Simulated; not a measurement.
# AlP (model cell, started as CsCl type): a soft mode frozen in, part 3 of 3

Which phase does AlP (model cell, started as CsCl type) fall into along its unstable mode, and how much energy does it gain?

DFT PBE, scalar-relativistic, plane waves, PAW.

So far. Step 4 (The mode frozen in, largest atomic shift 0.6 Å): The run ends at a pressure of 8.21 GPa, with forces up to 0.40 eV/Å. Step 5 (Energy along the mode, all amplitudes (two of the runs …): The lowest of the steps tried is the last one, at 0.6 Å, 214 meV/atom below the parent; the bottom of the well need not coincide with a step.

The structure was built from a prototype and need not be the compound's stable phase.

**7. The new phase in its own primitive cell**

The relaxed structure is symmetrised, reduced to its primitive cell and relaxed tightly, as its phonons need.

Contents of input.yaml:

```yaml
crystal:
  lattice:
    - [3.9602066909, 0.0, 0.0]
    - [0.0, 3.9602066909, 0.0]
    - [0.0, 0.0, 6.2842266533]
  atoms:
    - { symbol: Al, position: [0.5, 0.5, 0.0] }
    - { symbol: Al, position: [0.0, 0.0, 0.0] }
    - { symbol: P, position: [0.0, 0.5, 0.2231219475] }
    - { symbol: P, position: [0.5, 0.0, 0.7768780525] }
kpoints:
  mp_grid: { grid: [6, 6, 4] }
hamiltonian:
  xc: pbe
scf:
  occupations: { method: fixed }
output:
  forces: true
  stress: true
  eigenvalues: true
relax:
  adjacent_minimum: "off"
  f_tol: 0.001
  max_steps: 60
  cell: { stress_tol: 0.01 }
```

On the command line:

```
> dft run input.yaml --threads 4 --pin off --max-ram 7168MiB --backend cpu --events-out ev --progress --plain --runs-dir out
```

Numbers of over 12 decimals in the logs are rounded to 6 here.

Log:

```text
[...]
Crystal: 4 atoms, lattice volume = 98.557 Å³
Basis set: ecut = 420 eV, 1941 PW (Γ), exchange–correlation on 54×54×90 points (8 copies of the dense FFT grid, shifted against one another)
Bands: 12, of which v1, the nominal top of the filled ones, is band 8 counted from 1 (7 counted from 0)
Symmetry: 16 space group operations
[...]
k-points: 30 of 144
[...]
k-point 29: bands = [... 4 lower, 0.6472, 0.6472, 0.8897, 0.8897, 6.3667, 6.3667, 7.8688, 7.8688]
--- Relaxed structure (3 steps of the walk, 3 accepted, 1 SCFs on fresh bases) ---
[...]
cell:  # Å, volume = 98.6645 Å³
    - [3.961894, 0, 0.0]
    - [0, 3.961894, 0.0]
    - [0.0, 0.0, 6.285722]
  atoms:
    - { symbol: Al, position: [0.5, 0.5, 0] }
    - { symbol: Al, position: [0, 0, 0] }
    - { symbol: P, position: [0, 0.5, 0.222779] }
    - { symbol: P, position: [0.5, 0, 0.777221] }
[key lines of the parts left out:]
SCF converged after 6 iterations
Free energy (F): -2587.648069 eV
Fermi energy:    3.085252 eV
P = ⅓ Tr σ = 0.0000 GPa (0.000 kbar)
```

Wall time 3.2 s (4 threads of Arm Neoverse V2, shared host); peak memory 0.37 GiB; 12 s of CPU time.

Little changed from the start: no atom moved by 0.005 Å and no cell edge by 0.1 %.

This step gave:

- pressure: 2.35e-5 GPa
- gap on the k-mesh: 0.9375 eV
- volume per atom: 24.67 Å³
- direct gap on mesh: 1.129 eV

The largest force component left is 0.21 meV/Å and the pressure is 0.000 GPa, within the tolerances set. The cell now holds 24.67 Å³/atom.

**8. Modes of the new phase, k-mesh 6×6×4, occupations fixed**

A relaxed structure may still be a saddle point, so its zone-centre modes are computed. The response to a homogeneous field gives the Born charges and the dielectric tensor, and its change with displacement the Raman tensors.

Contents of input.yaml:

```yaml
crystal:
  lattice:
    - [3.961894022, 0.0, 0.0]
    - [0.0, 3.961894022, 0.0]
    - [0.0, 0.0, 6.2857223359]
  atoms:
    - { symbol: Al, position: [0.5, 0.5, 0.0] }
    - { symbol: Al, position: [0.0, 0.0, 0.0] }
    - { symbol: P, position: [0.0, 0.5, 0.2227787211] }
    - { symbol: P, position: [0.5, 0.0, 0.7772212789] }
kpoints:
  mp_grid: { grid: [6, 6, 4] }
hamiltonian:
  xc: pbe
scf:
  occupations: { method: fixed }
output:
  eigenvalues: true
phonons:
  method: dfpt
  dielectric: true
  rigid_motions: translations
  raman: true
```

Log:

```text
[...]
Crystal: 4 atoms, lattice volume = 98.664 Å³
Basis set: ecut = 420 eV, 1941 PW (Γ), exchange–correlation on 60×60×90 points (8 copies of the dense FFT grid, shifted against one another)
Bands: 12, of which v1, the nominal top of the filled ones, is band 8 counted from 1 (7 counted from 0)
Symmetry: 16 space group operations
k-points: 56 of 144 (irreducible under 2 space group operations, time reversal used)
[...]
SCF iter   1: F=—  HF=-2587.648460 eV  |F-HF|=—  |Δ(HF+E_count)|=         —  Δρ=1.83e-3  dr2=7.92e-3  ethr=1.77e-3  ⟨swp⟩=5.6  Hψ=4308  notcnv=0  defer=107
[...]
SCF iter   9: F=-2587.648069 eV  HF=-2587.648069 eV  |F-HF|=4.55e-13  |Δ(HF+E_count)|=  5.38e-10  Δρ=5.33e-8  dr2=3.18e-12  ethr=1.00e-12  ⟨swp⟩=9.8  Hψ=6162  notcnv=0
SCF 1 converged in 9 iterations: F = -2587.648069 eV  dr2 = 3.18e-12
[...]
DFPT response loops at Γ: preconditioner auto → Resta (q_TF=auto, 2.015 Å⁻¹)  ε∞=8.0 (no band partly filled); β = 1.00, the filter's whole step (`scf.mixing.beta` (0.50) is not read by the response loops at its default; to damp them type it under 1.00, their step now; it binds the ground state too); Broyden in place of MSR1
── the response to a field inside a basis, on 12×12×8 k-points: an SCF that follows is theirs, and a resumed run solves both again ──
Bands: 9, of which v1, the nominal top of the filled ones, is band 8 counted from 1 (7 counted from 0)
k-points: 84
[...]
Eigensolver: Dense (84 Hₖ)
SCF iter   1: F=—  HF=-2587.649198 eV  |F-HF|=—  |Δ(HF+E_count)|=         —  Δρ=8.43e-5  dr2=9.41e-6  ethr=1.00e-1
[...]
SCF iter   6: F=-2587.649197 eV  HF=-2587.649197 eV  |F-HF|=1.41e-11  |Δ(HF+E_count)|=   1.21e-9  Δρ=1.47e-7  dr2=8.66e-12  ethr=6.98e-12
SCF 1 converged in 6 iterations: F = -2587.649197 eV  dr2 = 8.66e-12
[...]
WARN: field response: ε∞ stands inside a basis, on 12×12×8 points; the force constants stand on the 6×6×4 k-mesh, whose period is 10.87 times the interband length at k = (0.0000, 0.0000, 0.0000), direct gap 1.129 eV, under 14: take them and everything formed from them as unconverged, and compare with a denser kpoints.mp_grid
SCF converged after 9 iterations
Free energy (F): -2587.648069 eV
[...]
Internal energy: -2587.648069 eV  (E = F + TS)
E sigma→0 (E₀):  -2587.648069 eV
Fermi energy:    3.085253 eV
[...]
--- Band table (eV; the first three rows and the last of 56) ---
  k-point 0: bands = [... 4 lower, 0.3490, 2.5845, 2.8941, 2.8941, 4.0227, 5.2008, 6.4533, 7.2294]
  k-point 1: bands = [... 4 lower, 0.3669, 2.2023, 2.8368, 2.8368, 4.0486, 5.1128, 7.0237, 7.1287]
  k-point 2: bands = [... 4 lower, 0.3853, 1.7329, 2.7802, 2.7802, 4.0756, 5.1434, 7.0311, 7.4247]
  k-point 55: bands = [... 4 lower, 0.6472, 0.6472, 0.8897, 0.8897, 6.3667, 6.3667, 7.8688, 7.8688]
--- Phonons (Γ-DFPT): 4 representative perturbations + reference, on 56 of 144 k-points (Σ response iterations 12) ---
  k mesh reduced under 2 symmetry operations, with k and −k counted as one. Each operation leaves every solved perturbation unchanged. A smaller set is not considered because the run solves the response to a homogeneous field
  ASR residual: 4.261e-5 → 0.000e0 eV/Å²; symmetrization residual: 1.535e-6 eV/Å²
  ASR residual per site (eV/Å²): 4.26e-5 4.26e-5 3.37e-5 3.37e-5
  Γ frequencies (cm⁻¹): 0.00 0.00 0.00 210.79 210.79 235.55 289.69 320.28 320.28 387.60 387.60 460.32
  ε∞ (high-frequency dielectric tensor):
        7.925970     0.000000     0.000000
        0.000000     7.925970     0.000000
        0.000000     0.000000     3.880055
  ε⁰ (static dielectric tensor: ions relaxed, cell fixed):
       13.126937    -0.000000    -0.000000
       -0.000000    13.126937    -0.000000
       -0.000000    -0.000000     3.908217
  ε⁰ − ε∞ (ionic part):
        5.200967    -0.000000    -0.000000
       -0.000000     5.200967    -0.000000
       -0.000000    -0.000000     0.028162
  softest optical mode at Γ: 210.79 cm⁻¹; the repairs (sum rule, projections) moved no ω² at Γ by more than (0.78 cm⁻¹)²
  Born effective charges Z* (e; rows j = field, columns β = displacement):
    site 0:
         2.77723   -0.00000   -0.00000
         0.00000    2.77723    0.00000
         0.00000   -0.00000    0.29372
    site 1:
         2.77723   -0.00000    0.00000
         0.00000    2.77723   -0.00000
         0.00000    0.00000    0.29372
    site 2:
        -2.77723    0.00000    0.00000
        -0.00000   -2.77723    0.00000
        -0.00000    0.00000   -0.29372
    site 3:
        -2.77723    0.00000   -0.00000
        -0.00000   -2.77723   -0.00000
         0.00000    0.00000   -0.29372
  Z* charge neutrality: 7.725e-4 e pre-enforcement
  solved inside a basis spanned on kpoints, on 12×12×8 k-points transformed towards the longest dipole: ε∞ is read to err by 2.2e-2, Z* by 1.0e-2 e (field_mesh: kpoints solves on kpoints); Z* is corrected for what the basis lacks
  Raman tensors (in the event stream and the table raman_tensors.tsv): an entry may err by 2.8e0 Å², one of the second-order susceptibility by 9.9e-19 pm/V (basis, points and sum rule); their sum over the sites missed zero by 3.553e-15 Å² ahead of its enforcement
  optical modes at Γ without the LO–TO term, one row a degenerate level:
      ω (cm⁻¹)  modes    IR ((D/Å)²/amu)  static Raman (Å⁴/amu)  depolarisation
        210.79      2             0.0000                73.9234           0.750
        235.55      1             0.0000                26.8464           0.750
        289.69      1             0.0000               480.7364           0.021
        320.28      2            49.3603                 0.0000               —
        387.60      2             0.0000                 0.3262           0.750
        460.32      1             0.2761                 0.0000               —
  optical modes at Γ + LO–TO along q̂ = [1.0000, 0.0000, 0.0000]:
      ω (cm⁻¹)  modes    IR ((D/Å)²/amu)  static Raman (Å⁴/amu)  depolarisation
        210.79      2             0.0000                73.9234           0.750
        235.55      1             0.0000                26.8464           0.750
        289.69      1             0.0000               480.7364           0.021
        320.28      1            24.6802                 0.0000               —
        387.60      2             0.0000                 0.3262           0.750
        412.18      1            24.6802                 0.0000               —
        460.32      1             0.2761                 0.0000               —
  optical modes at Γ + LO–TO along q̂ = [0.0000, 1.0000, 0.0000]:
      ω (cm⁻¹)  modes    IR ((D/Å)²/amu)  static Raman (Å⁴/amu)  depolarisation
        210.79      2             0.0000                73.9234           0.750
        235.55      1             0.0000                26.8464           0.750
        289.69      1             0.0000               480.7364           0.021
        320.28      1            24.6802                 0.0000               —
        387.60      2             0.0000                 0.3262           0.750
        412.18      1            24.6802                 0.0000               —
        460.32      1             0.2761                 0.0000               —
  optical modes at Γ + LO–TO along q̂ = [0.0000, 0.0000, 1.0000]:
      ω (cm⁻¹)  modes    IR ((D/Å)²/amu)  static Raman (Å⁴/amu)  depolarisation
        210.79      2             0.0000                73.9234           0.750
        235.55      1             0.0000                26.8464           0.750
        289.69      1             0.0000               480.7364           0.021
        320.28      2            49.3603                 0.0000               —
        387.60      2             0.0000                 0.3262           0.750
        461.99      1             0.2761                 0.0000               —
```

Wall time 1.9 min (4 threads); peak memory 1.2 GiB; 7.4 min of CPU time.

This step gave:

```
gap on the k-mesh                                       : 0.9374 eV
sum-rule residual before enforcement                    : 4.26e-5 eV/Å²
miss of the charge sum rule                             : 7.73e-4 e
estimated error of the dielectric tensor                : 0.02239
estimated error of the Born charges                     : 0.01007 e
point group                                             : 4/mmm
highest optical mode at the zone centre (no LO-TO term) : 460.3 cm⁻¹
lowest optical zone-centre mode                         : 210.8 cm⁻¹
mean high-frequency dielectric constant                 : 6.577
largest Born charge (third of the trace)                : 1.949 e
mean static dielectric constant                         : 10.05
top of the zone-centre spectrum with the field          : 462.0 cm⁻¹
```

Patterns of degenerate modes are one choice out of their space. The modes at Γ (shares of kinetic energy by element, %):

```
mode  frequency (cm⁻¹)  symmetry  Al %  P %
   1               0.0  acoustic    47   53
   2               0.0  acoustic    47   53
   3               0.0  acoustic    47   53
   4             210.8        Eg    16   84
   5             210.8        Eg    16   84
   6             235.6       B1g   100    0
   7             289.7       A1g     0  100
   8             320.3        Eu    53   47
   9             320.3        Eu    53   47
  10             387.6        Eg    84   16
  11             387.6        Eg    84   16
  12             460.3       A2u    53   47
```

Displacements in mode 5 (210.8 cm⁻¹), the largest set to 1:
```
Al1  0.02 -0.47  0.00
Al2 -0.02  0.47  0.00
P3   0.03  1.00  0.00
P4  -0.03 -1.00  0.00
```

Displacements in mode 10 (387.6 cm⁻¹), the largest set to 1:
```
Al1 -0.52  1.00  0.00
Al2  0.52 -1.00  0.00
P3   0.22  0.41  0.00
P4  -0.22 -0.41  0.00
```

Optical modes at the zone centre, without and with the macroscopic field of the longitudinal modes; each column is sorted by frequency, so a row need not hold one and the same mode. Modes with and without the field, by row:

```
rank among optical modes  no field (cm⁻¹)  q along (1, 0, 0) (cm⁻¹)  q along (0, 0, 1) (cm⁻¹)
                       1            210.8                     210.8                     210.8
                       2            210.8                     210.8                     210.8
                       3            235.6                     235.6                     235.6
                       4            289.7                     289.7                     289.7
                       5            320.3                     320.3                     320.3
                       6            320.3                     387.6                     320.3
                       7            387.6                     387.6                     387.6
                       8            387.6                     412.2                     387.6
                       9            460.3                     460.3                       462
```

Born charge (rows field, columns displacement) (e), principal values of the symmetric part by kind of site:

```
atom  atoms with these values    low  middle   high   mean
 Al1                        2   0.29    2.78   2.78   1.95
  P3                        2  -2.78   -2.78  -0.29  -1.95
```

In full for P3:

```
-2.78  0.00  0.00
 0.00 -2.78  0.00
 0.00  0.00 -0.29
```

High-frequency dielectric tensor:

```
7.93 0.00 0.00
0.00 7.93 0.00
0.00 0.00 3.88
```

Static dielectric tensor (ions relaxed, fixed cell):

```
13.13  0.00  0.00
 0.00 13.13  0.00
 0.00  0.00  3.91
```

Transverse modes. Lines of the infrared spectrum (strongest = 100):

```
position (cm⁻¹)  label  relative intensity
            211     Eg                 0.0
            236    B1g                 0.0
            290    A1g                 0.0
            320     Eu                 100
            388     Eg                 0.0
            460    A2u                 0.6
```

Activity x (w_L - w)^4 (n + 1)/w, 532 nm, 300 K; the tensors are static ones, while 532 nm light lies above the computed direct gap, where resonance would change the heights; modes without the macroscopic field alone. Lines of the Raman spectrum (strongest = 100):

```
position (cm⁻¹)  label  relative intensity
            211     Eg                  25
            236    B1g                 7.7
            290    A1g                 100
            320     Eu                 0.0
            388     Eg                 0.0
            460    A2u                 0.0
```

Before it was imposed, the acoustic sum rule was missed by 4.3e-5 eV/Å² and the charge sum rule by 7.7e-4 e. Small misses are needed for a sound result but don't prove that mesh and cutoff are converged. The lowest optical mode is real, 211 cm⁻¹.

The log warns of the k mesh: “the force constants stand on the 6×6×4 k-mesh, whose period is 10.87 times the interband length at k = (0.0000, 0.0000, 0.0000), direct gap 1.129 eV, under 14: take them and everything formed from them as unconverged”.

**9. Summary of results**

```yaml
unstable_mode_of_the_parent: q = (0, -0.5, -0.5), 268i cm⁻¹
depth_at_the_lowest_point_sampled: 214 meV/atom
largest_atomic_shift_at_that_point: 0.6 Å
space_group_reached_within_0p01_a: P4/nmm
energy_gained_over_the_parent_first_relaxation_on_the_mesh_of_the_frozen_mode: 432 meV/atom
volume_per_atom_phase_reached: 24.7 Å³
gap_on_the_k_mesh_phase_reached: 0.937 eV
lowest_optical_zone_centre_mode_phase_reached: 211 cm⁻¹
highest_optical_mode_at_the_zone_centre_no_lo_to_term_phase_reached: 460 cm⁻¹
```

In words: Along this mode the structure falls into P4/nmm, 432 meV/atom below the parent. At the parent's cell the well is 213.9 meV/atom deep on the steps tried, with its lowest point at a shift of 0.6 Å. That is the last step tried, so the steps alone don't bracket the bottom of the well. Relaxing atoms and cell changes the gain by +218.45 meV/atom against the lowest step (energies at zero smearing). The new phase has no imaginary mode at the zone centre of its cell; other wavevectors were not checked. Of the 2 patterns followed to their end from this parent, this one reaches the lowest energy. Each path keeps the symmetry of its pattern, so a lower phase may lie along a pattern not tried. With the field response the log warns that the k mesh is coarse for the force constants too, so the frequencies may not be converged. With no gap, or one that is small against the smearing, the frequencies hang on the k mesh and the smearing, most of all near Kohn anomalies. The starting cell was built on a prototype and not taken from a measurement, so the phase need not exist.

[Logs are printed without paths, hosts, clocks, repeated set-up lines and the standing remarks that a program may print on its own settings, such as how far it seeks lower states.]

[Hosts, paths, dates, database ids (printed as entryN), source tags and the programs' standing remarks are cut or masked in the printed files.]
